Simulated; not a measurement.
**Thickness series of a TaN/AlN/TaC junction**

Wanted: T(E), the conductance and its decay constant for TaN/AlN/TaC. The lower electrode is TaN rock salt(111), the upper one TaC rock salt(111); the barrier is AlN zinc blende(111) (whole bilayers). In the first transport cell, after relaxation, the nearest pair of electrode and barrier is Ta–N at 2.06 Å, along the normal, at the lower face and C–Al at 1.99 Å, along the normal, at the upper one. All share a net of side 3.118 Å, which strains the lower electrode by -0.2 %, the upper one by -1.6 % and the barrier by +0.2 %, against typed lattice constants near PBE's. The first steps treat the bulk electrodes alone.

Method: PBE DFT, plane waves, PAW files, in the first sound run; inputs show where later runs differ.

### Step 1. The starting structure

The structure is trigonal, space group R-3m (No. 166). The conventional cell has a = 3.118 Å, b = 3.118 Å, c = 7.668 Å, α = 90.00°, β = 90.00°, γ = 120.00°. Nearest to Ta lie 6 N at 2.21 Å. Nearest to N lie 6 Ta at 2.21 Å. Farther neighbours and most contacts between anions are not listed.

As a file:

```cif
data_structure
_symmetry_space_group_name_H-M 'R-3m:H'
_symmetry_Int_Tables_number 166
_cell_length_a 3.1180
_cell_length_b 3.1180
_cell_length_c 7.6684
_cell_angle_alpha 90.000
_cell_angle_beta 90.000
_cell_angle_gamma 120.000
_cell_volume 64.56
loop_
_atom_site_label
_atom_site_type_symbol
_atom_site_symmetry_multiplicity
_atom_site_Wyckoff_symbol
_atom_site_fract_x
_atom_site_fract_y
_atom_site_fract_z
_atom_site_occupancy
Ta1 Ta 3 a 0.00000 0.00000 0.00000 1
N1 N 3 b 0.33333 0.66667 0.16667 1
```

### Step 2. Layer spacing of the electrode, electrode TaN rock salt(111)

The electrode is held to the junction's net and relaxed along the normal; its spacing is used for the ideal lead layers.

input.yaml

```yaml
crystal:
  lattice:
    - [3.118, 0.0, 0.0]
    - [-1.559, 2.700267209, 0.0]
    - [0.0, 0.0, 7.6683734555]
  atoms:
    - { symbol: Ta, position: [0.0, 0.0, 0.0] }
    - { symbol: "N", position: [0.3333333333, 0.6666666667, 0.1666666667] }
    - { symbol: Ta, position: [0.6666666667, 0.3333333333, 0.3333333333] }
    - { symbol: "N", position: [0.0, 0.0, 0.5] }
    - { symbol: Ta, position: [0.3333333333, 0.6666666667, 0.6666666667] }
    - { symbol: "N", position: [0.6666666667, 0.3333333333, 0.8333333333] }
kpoints:
  mp_grid: { grid: [12, 12, 4] }
scf:
  occupations: { method: fermi_dirac, width: 0.1 }
  max_iter: 150
hamiltonian:
  xc: pbe
relax:
  f_tol: 0.01
  max_steps: 40
  cell: { fix: [a, b, angles] }
```

The run is started by

```console
$ dft run input.yaml --threads 4 --pin off --max-ram 12288MiB --backend cpu --events-out ev --progress --plain --runs-dir out
```

Numbers of over 12 decimals in the logs are rounded to 6 here.

Output:

```text
Engine: dft, x86_64-unknown-linux-gnu
Pseudopotentials: kind: paw
Pseudopotential: Ta, paw, valence charge 13, recommended cutoff 420 eV (normal), Ta.paw
Pseudopotential: N, paw, valence charge 5, recommended cutoff 420 eV (normal), N.paw
Functional definition: PBE
  parameter kappa = 0.804
  parameter beta = 0.066725
  exchange = pbe_x(kappa = kappa, mu = beta*pi^2/3)
  correlation = pbe_c(beta = beta)
Crystal: 6 atoms, lattice volume = 64.563 Å³
Basis set: ecut = 420 eV, 1249 PW (Γ), exchange–correlation on 48×48×108 points (8 copies of the dense FFT grid, shifted against one another)
Bands: 33, of which v1, the nominal top of the filled ones, is band 27 counted from 1 (26 counted from 0)
Symmetry: 36 space group operations
Space group: R-3m (ITA 166), of the structure as read, at distance tolerance 4.0e-5 Å
k-points: 69 of 576
Non-local potential: Ta, projectors of the file, l = 0: 3, l = 1: 2, l = 2: 2, l = 3: 1
Non-local potential: N, projectors of the file, l = 0: 2, l = 1: 2, l = 2: 1
PAW form: soft (Blöchl's): semilocal exchange-correlation on the pseudo side does not see the compensation charge
PAW one-centre angular grid: Ta, 590 points (default); XC on 64 Gauss nodes
PAW one-centre angular grid: N, 110 points (default); XC on 64 Gauss nodes
Initial density: superposition of atomic densities (neutral atoms: chi_scale 0, normalization atom), corrected by the library's trained network
Initial wavefunctions: pseudopotential atomic-orbital guess
Functional: x = pbe(κ = 0.804, μ = 0.219515), c = pbe(β = 0.066725)
SCF iter   1: F=—  HF=-30953.795705 eV  |F-HF|=—  |Δ(HF+E_count)|=         —  Δρ=1.79e-3  dr2=1.06e-3  ethr=1.77e-3  ⟨swp⟩=5.4  Hψ=20047  notcnv=0  defer=13
automatic band count: the SCF goes on with 39 bands, as 33 were too few: the levels above may hold too much charge
preconditioner: auto → Kerker (q_TF=auto, 2.648 Å⁻¹)  [metal: Δε(μ)=0.060 eV  Ē_g=10.891 eV  σ=0.100 eV  W_gap=0.15  n_scr=24 (ndim 8)  ℏωp=25.3 eV  f_vac=0.000  D(μ)=2.43/eV (n_scr^D=24)]
SCF iter   2: F=—  HF=-30953.795613 eV  |F-HF|=—  |Δ(HF+E_count)|=   9.23e-5  Δρ=9.59e-4  dr2=2.23e-4  ethr=1.96e-6  ⟨swp⟩=2.0  Hψ=5103  notcnv=0  defer=11
SCF iter   3: F=—  HF=-30953.795971 eV  |F-HF|=—  |Δ(HF+E_count)|=   3.58e-4  Δρ=1.83e-4  dr2=1.60e-5  ethr=4.14e-7  ⟨swp⟩=2.0  Hψ=3437  notcnv=0  defer=11
SCF iter   4: F=—  HF=-30953.796010 eV  |F-HF|=—  |Δ(HF+E_count)|=   3.94e-5  Δρ=5.17e-5  dr2=1.15e-6  ethr=2.96e-8  ⟨swp⟩=2.3  Hψ=3473  notcnv=0  defer=11
iter 5 did not close the SCF: its close was put off for the readings that it lacked (scf_convergence_deferred on its scf_iter line)
SCF iter   5: F=-30953.796010 eV  HF=-30953.796010 eV  |F-HF|=8.79e-9  |Δ(HF+E_count)|=   1.59e-7  Δρ=6.35e-6  dr2=1.27e-8  ethr=2.13e-9  ⟨swp⟩=3.0  Hψ=4757  notcnv=0  defer=11
SCF iter   6: F=-30953.796010 eV  HF=-30953.796010 eV  |F-HF|=1.20e-10  |Δ(HF+E_count)|=   1.06e-8  Δρ=1.07e-6  dr2=3.01e-10  ethr=2.36e-11  ⟨swp⟩=2.0  Hψ=7714  notcnv=0
SCF 1 converged in 6 iterations: F = -30953.796010 eV  dr2 = 3.01e-10
  greatest PAW one-centre occupation: 0.999 electrons in one spin orbital (limit 2), on the Ta atom at site 4 (counted from 0), in its partial waves of l = 0
relax step   1: F+E_penalty+E_count = -30953.79601047 eV  Δ(F+E_penalty+E_count) = +0.000e0 eV  max|allowed force component| = 1.478e-26 eV/Å  Δτ_max = 0.0000 Å  P = +0.456 GPa  Ω = 64.563 Å³  fix = [a, b, alpha, beta, gamma]  reactions: a +0.889, b +0.889 GPa  (6 SCF iters, dr2 threshold 1.00e-7 eV, accepted)
Crystal: 6 atoms, lattice volume = 64.478 Å³
Bands: 39, of which v1, the nominal top of the filled ones, is band 27 counted from 1 (26 counted from 0)
Initial density: handed on by an earlier stage of this run
Initial wavefunctions: those handed on with the density
iter 1 solved again at ethr=8.85e-8 eV; its pass at ethr=3.10e-3 eV (dr2=4.78e-5 eV) is discarded
SCF iter   1: F=—  HF=-30953.796307 eV  |F-HF|=—  |Δ(HF+E_count)|=         —  Δρ=2.78e-4  dr2=5.05e-5  ethr=8.85e-8  ⟨swp⟩=2.4  Hψ=10917  notcnv=0
preconditioner: auto → Kerker (q_TF=auto, 2.649 Å⁻¹)  [metal: Δε(μ)=0.056 eV  Ē_g=10.910 eV  σ=0.100 eV  W_gap=0.14  n_scr=24 (ndim 8)  ℏωp=25.3 eV  f_vac=0.000  D(μ)=2.42/eV (n_scr^D=24)]
SCF iter   2: F=—  HF=-30953.796349 eV  |F-HF|=—  |Δ(HF+E_count)|=   4.18e-5  Δρ=1.34e-4  dr2=1.31e-5  ethr=8.85e-8  ⟨swp⟩=1.7  Hψ=2782  notcnv=0
SCF iter   3: F=—  HF=-30953.796344 eV  |F-HF|=—  |Δ(HF+E_count)|=   4.23e-6  Δρ=2.72e-5  dr2=6.17e-7  ethr=2.42e-8  ⟨swp⟩=2.4  Hψ=3360  notcnv=0
iter 4 did not close the SCF: its close was put off for the readings that it lacked (scf_convergence_deferred on its scf_iter line)
SCF iter   4: F=-30953.796344 eV  HF=-30953.796344 eV  |F-HF|=6.07e-9  |Δ(HF+E_count)|=   1.83e-7  Δρ=6.52e-6  dr2=1.65e-8  ethr=1.14e-9  ⟨swp⟩=2.4  Hψ=3787  notcnv=0
iter 5 did not close the SCF: its close was put off for the readings that it lacked (scf_convergence_deferred on its scf_iter line)
SCF iter   5: F=-30953.796344 eV  HF=-30953.796344 eV  |F-HF|=5.09e-11  |Δ(HF+E_count)|=  8.91e-10  Δρ=8.18e-7  dr2=2.85e-10  ethr=3.06e-11  ⟨swp⟩=2.2  Hψ=3634  notcnv=0
SCF iter   6: F=-30953.796344 eV  HF=-30953.796344 eV  |F-HF|=7.28e-12  |Δ(HF+E_count)|=  3.27e-11  Δρ=8.22e-8  dr2=2.96e-12  ethr=1.00e-12  ⟨swp⟩=1.0  Hψ=6317  notcnv=0
SCF 2 converged in 6 iterations: F = -30953.796344 eV  dr2 = 2.96e-12
relax step   2: F+E_penalty+E_count = -30953.79634411 eV  Δ(F+E_penalty+E_count) = -3.336e-4 eV  max|allowed force component| = 3.687e-26 eV/Å  Δτ_max = 0.0000 Å  P = +0.897 GPa  Ω = 64.478 Å³  energy of the carried Pulay correction = +2.656e-4 eV  fix = [a, b, alpha, beta, gamma]  reactions: a +1.268, b +1.268 GPa  (6 SCF iters, dr2 threshold 4.20e-7 eV, accepted)
Crystal: 6 atoms, lattice volume = 64.502 Å³
iter 1 solved again at ethr=6.70e-9 eV; its pass at ethr=3.10e-3 eV (dr2=3.62e-6 eV) is discarded
SCF iter   1: F=—  HF=-30953.796232 eV  |F-HF|=—  |Δ(HF+E_count)|=         —  Δρ=7.63e-5  dr2=3.81e-6  ethr=6.70e-9  ⟨swp⟩=2.4  Hψ=10836  notcnv=0
preconditioner: auto → Kerker (q_TF=auto, 2.649 Å⁻¹)  [metal: Δε(μ)=0.057 eV  Ē_g=10.905 eV  σ=0.100 eV  W_gap=0.14  n_scr=24 (ndim 8)  ℏωp=25.3 eV  f_vac=0.000  D(μ)=2.42/eV (n_scr^D=24)]
SCF iter   2: F=—  HF=-30953.796283 eV  |F-HF|=—  |Δ(HF+E_count)|=   5.11e-5  Δρ=3.70e-5  dr2=9.91e-7  ethr=6.70e-9  ⟨swp⟩=1.9  Hψ=2949  notcnv=0
iter 3 did not close the SCF: its close was put off for the readings that it lacked (scf_convergence_deferred on its scf_iter line)
SCF iter   3: F=-30953.796283 eV  HF=-30953.796283 eV  |F-HF|=2.15e-8  |Δ(HF+E_count)|=   3.13e-7  Δρ=7.13e-6  dr2=4.17e-8  ethr=1.84e-9  ⟨swp⟩=2.3  Hψ=3264  notcnv=0
iter 4 did not close the SCF: its close was put off for the readings that it lacked (scf_convergence_deferred on its scf_iter line)
SCF iter   4: F=-30953.796283 eV  HF=-30953.796283 eV  |F-HF|=3.09e-10  |Δ(HF+E_count)|=   1.27e-8  Δρ=1.61e-6  dr2=1.02e-9  ethr=7.73e-11  ⟨swp⟩=2.3  Hψ=3627  notcnv=0
iter 5 did not close the SCF: its close was put off for the readings that it lacked (scf_convergence_deferred on its scf_iter line)
SCF iter   5: F=-30953.796283 eV  HF=-30953.796283 eV  |F-HF|=1.09e-11  |Δ(HF+E_count)|=  2.18e-11  Δρ=1.98e-7  dr2=1.48e-11  ethr=1.88e-12  ⟨swp⟩=2.3  Hψ=3686  notcnv=0
SCF iter   6: F=-30953.796283 eV  HF=-30953.796283 eV  |F-HF|=1.09e-11  |Δ(HF+E_count)|=  1.09e-11  Δρ=2.20e-8  dr2=2.51e-13  ethr=1.00e-12  ⟨swp⟩=1.0  Hψ=5658  notcnv=0
SCF 3 converged in 6 iterations: F = -30953.796283 eV  dr2 = 2.51e-13
relax step   3: F+E_penalty+E_count = -30953.79628264 eV  Δ(F+E_penalty+E_count) = +6.147e-5 eV  max|allowed force component| = 2.643e-27 eV/Å  Δτ_max = 0.0000 Å  P = +0.776 GPa  Ω = 64.502 Å³  energy of the carried Pulay correction = +1.930e-4 eV  fix = [a, b, alpha, beta, gamma]  reactions: a +1.164, b +1.164 GPa  (6 SCF iters, dr2 threshold 5.94e-8 eV, accepted)
Initial wavefunctions: pseudopotential atomic-orbital guess (no wavefunctions were taken with the density)
iter 1 solved again at ethr=4.77e-8 eV; its pass at ethr=3.10e-3 eV (dr2=2.58e-5 eV) is discarded
SCF iter   1: F=—  HF=-30953.796059 eV  |F-HF|=—  |Δ(HF+E_count)|=         —  Δρ=5.57e-6  dr2=2.79e-9  ethr=4.77e-8  ⟨swp⟩=3.2  Hψ=17394  notcnv=0
eigensolver tolerance schedule: the retry pair's looser diagonalisation over-reported the residual by 9241.70 of it (diagonalisation noise at 0.17 of the residual, at the tolerance the schedule requests for it); recorded, not acted on — ethr = c·dr2/N_el stays at c = 1.0e-1
SCF iter   2: F=—  HF=-30953.796112 eV  |F-HF|=—  |Δ(HF+E_count)|=   5.29e-5  Δρ=3.20e-6  dr2=8.04e-10  ethr=5.16e-12  ⟨swp⟩=3.0  Hψ=5533  notcnv=0
iter 3 did not close the SCF: its close was put off for the readings that it lacked (scf_convergence_deferred on its scf_iter line)
SCF iter   3: F=-30953.796112 eV  HF=-30953.796112 eV  |F-HF|=1.09e-11  |Δ(HF+E_count)|=   2.00e-9  Δρ=3.93e-7  dr2=3.81e-11  ethr=1.49e-12  ⟨swp⟩=2.0  Hψ=3731  notcnv=0
iter 4 did not close the SCF: its close was put off for the readings that it lacked (scf_convergence_deferred on its scf_iter line)
SCF iter   4: F=-30953.796112 eV  HF=-30953.796112 eV  |F-HF|=7.28e-12  |Δ(HF+E_count)|=  7.28e-12  Δρ=1.41e-7  dr2=3.83e-12  ethr=1.00e-12  ⟨swp⟩=1.0  Hψ=2691  notcnv=0
iter 5 did not close the SCF: its close was put off for the readings that it lacked (scf_convergence_deferred on its scf_iter line)
SCF iter   5: F=-30953.796112 eV  HF=-30953.796112 eV  |F-HF|=7.28e-12  |Δ(HF+E_count)|=  3.64e-12  Δρ=2.06e-8  dr2=1.19e-13  ethr=1.00e-12  ⟨swp⟩=1.0  Hψ=2691  notcnv=0
iter 6 did not close the SCF: its close was put off for the readings that it lacked (scf_convergence_deferred on its scf_iter line)
SCF iter   6: F=-30953.796112 eV  HF=-30953.796112 eV  |F-HF|=1.09e-11  |Δ(HF+E_count)|=  1.09e-11  Δρ=4.15e-9  dr2=5.81e-15  ethr=1.00e-12  ⟨swp⟩=1.0  Hψ=2691  notcnv=0
SCF iter   7: F=-30953.796112 eV  HF=-30953.796112 eV  |F-HF|=7.28e-12  |Δ(HF+E_count)|=    0.00e0  Δρ=3.30e-10  dr2=4.78e-17  ethr=1.00e-12  ⟨swp⟩=1.0  Hψ=5658  notcnv=0
SCF 4 converged in 7 iterations: F = -30953.796112 eV  dr2 = 4.78e-17
relax step   4: F+E_penalty+E_count = -30953.79611182 eV  Δ(F+E_penalty+E_count) = +1.708e-4 eV  max|allowed force component| = 9.439e-29 eV/Å  Δτ_max = 0.0000 Å  P = +0.772 GPa  Ω = 64.502 Å³  fix = [a, b, alpha, beta, gamma]  reactions: a +1.162, b +1.162 GPa  stress off target by 8.92e-3 GPa on what of the cell is left free  SCF on the basis re-selected at this cell (its energy is not comparable with the rows above)  (7 SCF iters)
basis re-selected at this cell: Δ(F+E_penalty+E_count) = +1.708e-4 eV, ΔP = -0.005 GPa vs the last step (what re-selecting the basis moved, of the pressure what is left beyond the Pulay correction that the steps carried, after the strain that the cell walked since its last selection, with what the two solves' SCF thresholds leave and, on support functions, any second-order correction that the steps lacked; it is no m [...]
SCF converged after 7 iterations
Free energy (F): -30953.796112 eV
Harris-Foulkes:  -30953.796112 eV  (|F-HF|=7.28e-12)
Internal energy: -30953.715276 eV  (E = F + TS)
E sigma→0 (E₀):  -30953.755694 eV
Entropy (-TS):   -0.080836 eV (-13.473 meV/atom)
Fermi energy:    21.437482 eV
--- Per-component energies (eV) ---
  E_band       = -145.031574
  E_kinetic    = 1501.751564
  E_local      = -1772.132508  (includes V_loc(G=0)·N_el)
  E_nonlocal   = 179.555657
  E_hartree    = 595.554803
  E_xc         = -840.016705
  E_vxc        = -847.463210  (∫ρ·V_xc dr)
  E_paw        = -25572.751515  (= ΣΔE_a)
  E_vpaw       = -397.853146  (= ΣTr[D̂ρ^β])
  E_aug_tail   = 0.000463  (compensation charges beyond the density's cutoff)
  E_ewald      = -5045.677035
  E_smearing   = -0.080836  (= −TS)
  E_closure    = 0.000000  (closes the sum)
  Σ components = -30953.796112   (vs F -30953.796112, Δ=0.00e0)
--- Forces (eV/Å), atoms counted from 1 ---
  atom   1  Ta     0.00000000     0.00000000    -0.00000000
  atom   2  N     -0.00000000     0.00000000     0.00000000
  atom   3  Ta     0.00000000     0.00000000     0.00000000
  atom   4  N     -0.00000000     0.00000000     0.00000000
  atom   5  Ta     0.00000000     0.00000000     0.00000000
  atom   6  N     -0.00000000    -0.00000000    -0.00000000
  max |Σ_I F_I| component: 9.51e-29 eV/Å
--- Stress (GPa, compression-positive) ---
        1.161823       0.000000      -0.000000
        0.000000       1.161823      -0.000000
       -0.000000      -0.000000      -0.008919
  P = ⅓ Tr σ = 0.7716 GPa (7.716 kbar)
--- Relaxed structure (3 steps of the walk, 3 accepted, 1 SCFs on fresh bases) ---
  F+E_penalty+E_count = -30953.79611182 eV   max|allowed force component| = 9.439e-29 eV/Å   (the final SCF, on the basis selected at the relaxed cell)
  cell:  # Å, volume = 64.5016 Å³
    - [3.118000, 0, 0]
    - [-1.559000, 2.700267, 0]
    - [0, 0, 7.661042]
  atoms:
    - { symbol: Ta, position: [0, 0, 0] }
    - { symbol: N, position: [0.333333, 0.666667, 0.166667] }
    - { symbol: Ta, position: [0.666667, 0.333333, 0.333333] }
    - { symbol: N, position: [0, 0, 0.5] }
    - { symbol: Ta, position: [0.333333, 0.666667, 0.666667] }
    - { symbol: N, position: [0.666667, 0.333333, 0.833333] }
```

Elapsed: 11 s, on 4 threads of Intel Xeon Platinum 8259CL at 2.50GHz (Skylake/Cascade Lake), shared host; peak memory 0.54 GiB; 38 s of CPU time.

Little changed from the start: no atom moved by 0.005 Å and no cell edge by 0.1 %.

Numbers from this step:

```yaml
free_energy: -30953.7961 eV
fermi_energy: 21.44 eV
pressure: 0.7716 GPa
```

(Part 1 of 7 ends here.)

[Logs are printed without paths, hosts, clocks, repeated set-up lines and the standing remarks that a program may print on its own settings, such as how far it seeks lower states.]

[Hosts, paths, dates, database ids (printed as entryN), source tags and the programs' standing remarks are cut or masked in the printed files.]
